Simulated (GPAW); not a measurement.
**Screening of a field by 1T-SnI2 monolayer**

Wanted: the out-of-plane polarisability of 1T-SnI2 monolayer.

Main program and level: GPAW 26.7.0; GPAW, PAW setups; layer in a repeated cell with vacuum, relaxation of atoms and in-plane cell, in the first sound run; inputs show where later runs differ.

### 1. Starting point

The cell holds 3 atoms: 2 I and 1 Sn. Its edges and angles: a = 4.590 Å, b = 4.590 Å, c = 19.789 Å, α = 90.0°, β = 90.0°, γ = 120.0°. Vacuum lies along c.

### 2. Relaxing the atoms

Forces are removed first; all later runs use this geometry.

run.py

```python
import json
import numpy as np
from ase import Atoms
from ase.filters import FrechetCellFilter
from ase.optimize import BFGS
from gpaw import GPAW, PW

slab = Atoms(
    ['I', 'Sn', 'I'],
    positions=[
        [2.29500, 1.32502, 9.00000],
        [0.00000, 0.00000, 9.89443],
        [-0.00000, 2.65004, 10.78885]],
    cell=[[4.59, 0.0, 0.0], [-2.295, 3.97506, 0.0], [0.0, 0.0, 19.7889]],
    pbc=[True, True, True])

slab.calc = GPAW(mode=PW(600), xc='PBE', kpts={'size': (9, 9, 1), 'gamma': True},
                 occupations={'name': 'fermi-dirac', 'width': 0.05}, nbands='200%',
                 convergence={'density': 1e-05}, maxiter=200,
                 symmetry={'tolerance': 1e-3}, txt='slab.txt')
result = {}
# The in-plane cell is free; stress needs a cell that repeats along all three vectors
path = []
opt = BFGS(FrechetCellFilter(slab, mask=[1, 1, 0, 0, 0, 1]), maxstep=0.2)
opt.attach(lambda: path.append((slab.get_potential_energy(), slab.positions.tolist(), slab.get_forces().tolist())))
result['relaxed'] = bool(opt.run(fmax=0.02, steps=45))
result['path'] = path
result['cell'] = slab.cell.tolist()
print('in-plane lattice', slab.cell.cellpar().round(4)[[0, 1, 5]])
energy = slab.get_potential_energy()
fermi = slab.calc.get_fermi_level()
v = slab.calc.get_electrostatic_potential().mean((0, 1)) - fermi
n = slab.calc.get_pseudo_density().mean((0, 1))
L = slab.cell[2, 2]
z = np.arange(len(v)) * L / len(v)
low, high = slab.positions[:, 2].min(), slab.positions[:, 2].max()
below, above = np.interp([low - 6.8, high + 6.8], z, v)
slopes = [np.interp(x, z, np.gradient(v, z)) for x in (low - 6.8, high + 6.8)]
eps = np.array([[slab.calc.get_eigenvalues(k, s) for k in range(len(slab.calc.get_ibz_k_points()))]
                for s in range(slab.calc.get_number_of_spins())]) - fermi
top, bottom = eps[eps < 0].max(), eps[eps > 0].min()
dipole = slab.get_dipole_moment()[2]
print(f'energy {energy:.4f} eV, Fermi level {fermi:.4f} eV, dipole {dipole:.5f} e A')
print(f'potential 6.8 A off the faces, from the Fermi level: lower {below:.4f} eV, upper {above:.4f} eV')
print(f'slope of the potential there: lower {slopes[0]:.5f}, upper {slopes[1]:.5f} eV/A')
print(f'nearest levels on the mesh: {top:.4f} and {bottom:.4f} eV')
print('magnetic moment', round(slab.get_magnetic_moment(), 3))
result.update(energy=energy, fermi=fermi, dipole=dipole, below=below, above=above, slopes=slopes, edges=[top, bottom],
              z=z.tolist(), v=v.tolist(), n=n.tolist(), positions=slab.positions.tolist(),
              forces=slab.get_forces(apply_constraint=False).tolist(), moments=slab.get_magnetic_moments().tolist())
json.dump(result, open('result.json', 'w'))
```

The run is started by

```
> OMP_NUM_THREADS=1 OPENBLAS_NUM_THREADS=1 python run.py
```

Output:

```text
Step          Energy          fmax
BFGS:    0       -4.893326        6.418583
BFGS:    1       -6.311527        4.300552
BFGS:    2       -7.860285        1.213906
BFGS:    3       -8.098187        0.682780
BFGS:    4       -8.144793        0.452801
BFGS:    5       -8.157149        0.374490
BFGS:    6       -8.180907        0.530078
BFGS:    7       -8.233450        0.743915
BFGS:    8       -8.324516        0.922839
BFGS:    9       -8.426203        0.884959
BFGS:   10       -8.558910        0.560247
BFGS:   11       -8.636037        0.016970
in-plane lattice [  4.5624   4.5624 120.    ]
energy -8.6360 eV, Fermi level -1.9444 eV, dipole -0.00047 e A
potential 6.8 A off the faces, from the Fermi level: lower 4.9041 eV, upper 4.9049 eV
slope of the potential there: lower -0.00033, upper -0.00030 eV/A
nearest levels on the mesh: -1.0865 and 0.9683 eV
magnetic moment 0.0
```

The job ended after 10 min (1 thread of AMD EPYC 7R13 (Zen 3), shared host; peak memory 0.61 GiB).

Numbers from this step:

- dipole along the normal: -4.67e-4 e·Å
- levels nearest the Fermi level on the mesh: -1.086, 0.9683 eV from the Fermi level

The electrostatic potential energy of an electron (without an applied field's), less the Fermi level, planar mean by z:

```
z (Å)  electrostatic potential energy of an electron (without an applied field's), less the Fermi level, planar mean (eV)
  0.0                                                                                                                4.90
  0.5                                                                                                                4.90
  1.0                                                                                                                4.90
  1.5                                                                                                                4.90
  2.0                                                                                                                4.90
  2.5                                                                                                                4.90
  3.0                                                                                                                4.90
  3.5                                                                                                                4.90
  4.0                                                                                                                4.90
  4.5                                                                                                                4.90
  5.0                                                                                                                4.90
  5.5                                                                                                                4.88
  6.0                                                                                                                4.80
  6.5                                                                                                                4.43
  7.0                                                                                                                2.85
  7.5                                                                                                               -2.94
  8.0                                                                                                               -11.3
  8.5                                                                                                               -5.62
  9.0                                                                                                               -1.38
  9.5                                                                                                               -5.81
 10.0                                                                                                               -9.26
 10.5                                                                                                               -3.07
 11.0                                                                                                               -2.05
 11.5                                                                                                               -9.29
 12.0                                                                                                               -8.70
 12.5                                                                                                               0.308
 13.0                                                                                                                3.80
 13.5                                                                                                                4.65
 14.0                                                                                                                4.85
 14.5                                                                                                                4.89
 15.0                                                                                                                4.90
 15.5                                                                                                                4.91
 16.0                                                                                                                4.91
 16.5                                                                                                                4.91
 17.0                                                                                                                4.91
 17.5                                                                                                                4.91
 18.0                                                                                                                4.91
 18.5                                                                                                                4.90
 19.0                                                                                                                4.90
 19.5                                                                                                                4.90
```

The pseudo valence density, planar mean by z:

```
z (Å)  pseudo valence density, planar mean (e/Å³)
  4.5                                      6.3e-5
  5.0                                      2.8e-4
  5.5                                     0.00120
  6.0                                     0.00522
  6.5                                      0.0231
  7.0                                      0.0905
  7.5                                       0.206
  8.0                                       0.116
  8.5                                       0.240
  9.0                                       0.205
  9.5                                       0.418
 10.0                                       0.733
 10.5                                       0.261
 11.0                                       0.224
 11.5                                       0.181
 12.0                                       0.168
 12.5                                       0.165
 13.0                                      0.0525
 13.5                                      0.0126
 14.0                                     0.00284
 14.5                                      6.3e-4
 15.0                                      1.4e-4
 15.5                                      3.4e-5
```

The relaxation lowered the energy of the cell by 3.74 eV (energies extrapolated to zero smearing; the optimiser's log prints free energies). The largest force left on a free atom is 0.0087 eV/Å.

### 3. The slab's potential

The work function is the vacuum plateau of the electrostatic potential less the Fermi level; a dipole layer lets the two faces have plateaus of their own.

This step: GPAW, PAW setups; slab in vacuum (GPAW 26.7.0).

The cell differs from the one that the last finished run ended in (c 19.789 → 21.709 Å).

Changes to run.py since step 2:

```diff
@@ -3,4 +3,2 @@
 from ase import Atoms
-from ase.filters import FrechetCellFilter
-from ase.optimize import BFGS
 from gpaw import GPAW, PW
@@ -10,21 +8,14 @@
     positions=[
-        [2.29500, 1.32502, 9.00000],
-        [0.00000, 0.00000, 9.89443],
-        [-0.00000, 2.65004, 10.78885]],
-    cell=[[4.59, 0.0, 0.0], [-2.295, 3.97506, 0.0], [0.0, 0.0, 19.7889]],
-    pbc=[True, True, True])
+        [2.28119, 1.31705, 9.00000],
+        [-0.00000, 0.00000, 10.85445],
+        [0.00000, 2.63409, 12.70888]],
+    cell=[[4.56238, 0.0, 0.0], [-2.28119, 3.95114, 0.0], [0.0, 0.0, 21.7089]],
+    pbc=[True, True, False])
 
-slab.calc = GPAW(mode=PW(600), xc='PBE', kpts={'size': (9, 9, 1), 'gamma': True},
+slab.calc = GPAW(mode=PW(400), xc='PBE', kpts={'size': (9, 9, 1), 'gamma': True},
                  occupations={'name': 'fermi-dirac', 'width': 0.05}, nbands='200%',
                  convergence={'density': 1e-05}, maxiter=200,
+                 poissonsolver={'dipolelayer': 'xy'},
                  symmetry={'tolerance': 1e-3}, txt='slab.txt')
 result = {}
-# The in-plane cell is free; stress needs a cell that repeats along all three vectors
-path = []
-opt = BFGS(FrechetCellFilter(slab, mask=[1, 1, 0, 0, 0, 1]), maxstep=0.2)
-opt.attach(lambda: path.append((slab.get_potential_energy(), slab.positions.tolist(), slab.get_forces().tolist())))
-result['relaxed'] = bool(opt.run(fmax=0.02, steps=45))
-result['path'] = path
-result['cell'] = slab.cell.tolist()
-print('in-plane lattice', slab.cell.cellpar().round(4)[[0, 1, 5]])
 energy = slab.get_potential_energy()
```

Output:

```text
energy -8.5149 eV, Fermi level -2.1830 eV, dipole -0.00002 e A
potential 6.8 A off the faces, from the Fermi level: lower 4.8807 eV, upper 4.8826 eV
slope of the potential there: lower -0.00004, upper 0.00004 eV/A
nearest levels on the mesh: -1.1113 and 0.9455 eV
magnetic moment 0.0
```

It took 28 s on 1 thread; peak memory 0.28 GiB.

Numbers from this step:

```yaml
dipole_along_the_normal: -1.97e-5 e·Å
levels_nearest_the_fermi_level_on_the_mesh: -1.111, 0.9455 eV from the Fermi level
upper_work_function: 4.883 eV
lower_work_function: 4.881 eV
upper_ionisation_energy: 5.994 eV
```

Electrostatic potential energy of an electron (without an applied field's), less the Fermi level, planar mean against z:

```
z (Å)  electrostatic potential energy of an electron (without an applied field's), less the Fermi level, planar mean (eV)
    0                                                                                                                4.88
    1                                                                                                                4.88
    2                                                                                                                4.88
    3                                                                                                                4.88
    4                                                                                                                4.88
    5                                                                                                                4.88
    6                                                                                                                4.87
    7                                                                                                                4.76
    8                                                                                                                2.57
    9                                                                                                               -11.5
   10                                                                                                               -1.48
   11                                                                                                               -8.95
   12                                                                                                               -2.36
   13                                                                                                               -7.95
   14                                                                                                                3.89
   15                                                                                                                4.83
   16                                                                                                                4.88
   17                                                                                                                4.88
   18                                                                                                                4.88
   19                                                                                                                4.88
   20                                                                                                                4.88
   21                                                                                                                4.88
```

The pseudo valence density, planar mean oscillates, so the rows of the table below give means over windows of 1 Å about each position, cut where the curve ends. Its maxima inside the range that stand out by 2 % of the span (Å: e/Å³): 8.5: 0.214, 9.5: 0.246, 11.0: 0.759, 12.2: 0.246, 13.2: 0.214. Its minima: 8.9: 0.120, 9.9: 0.206, 11.8: 0.206, 12.8: 0.120.

Pseudo valence density, planar mean against z; means over each step:

z (Å), pseudo valence density, planar mean (e/Å³) and a bar:
```
        5      0.000 
        6      0.000 
        7      0.009 
        8      0.109 ######
        9      0.171 #########
       10      0.259 ##############
       11      0.555 ##############################
       12      0.220 ############
       13      0.165 #########
       14      0.061 ###
       15      0.004 
       16      0.000 
       17      0.000
```

The layer is gapped, so the Fermi level lies somewhere inside the gap, set by smearing and numerics, and these work functions are no property of the material; the band edges below the vacuum level are. The potential is flat to 3.7e-5 eV/Å where it is read, so the vacuum is wide enough.

(Continued in part 2 of 3.)

[Logs are printed without paths, hosts, clocks, repeated set-up lines and the standing remarks that a program may print on its own settings, such as how far it seeks lower states.]

[Hosts, paths, dates, database ids (printed as entryN), source tags and the programs' standing remarks are cut or masked in the printed files.]
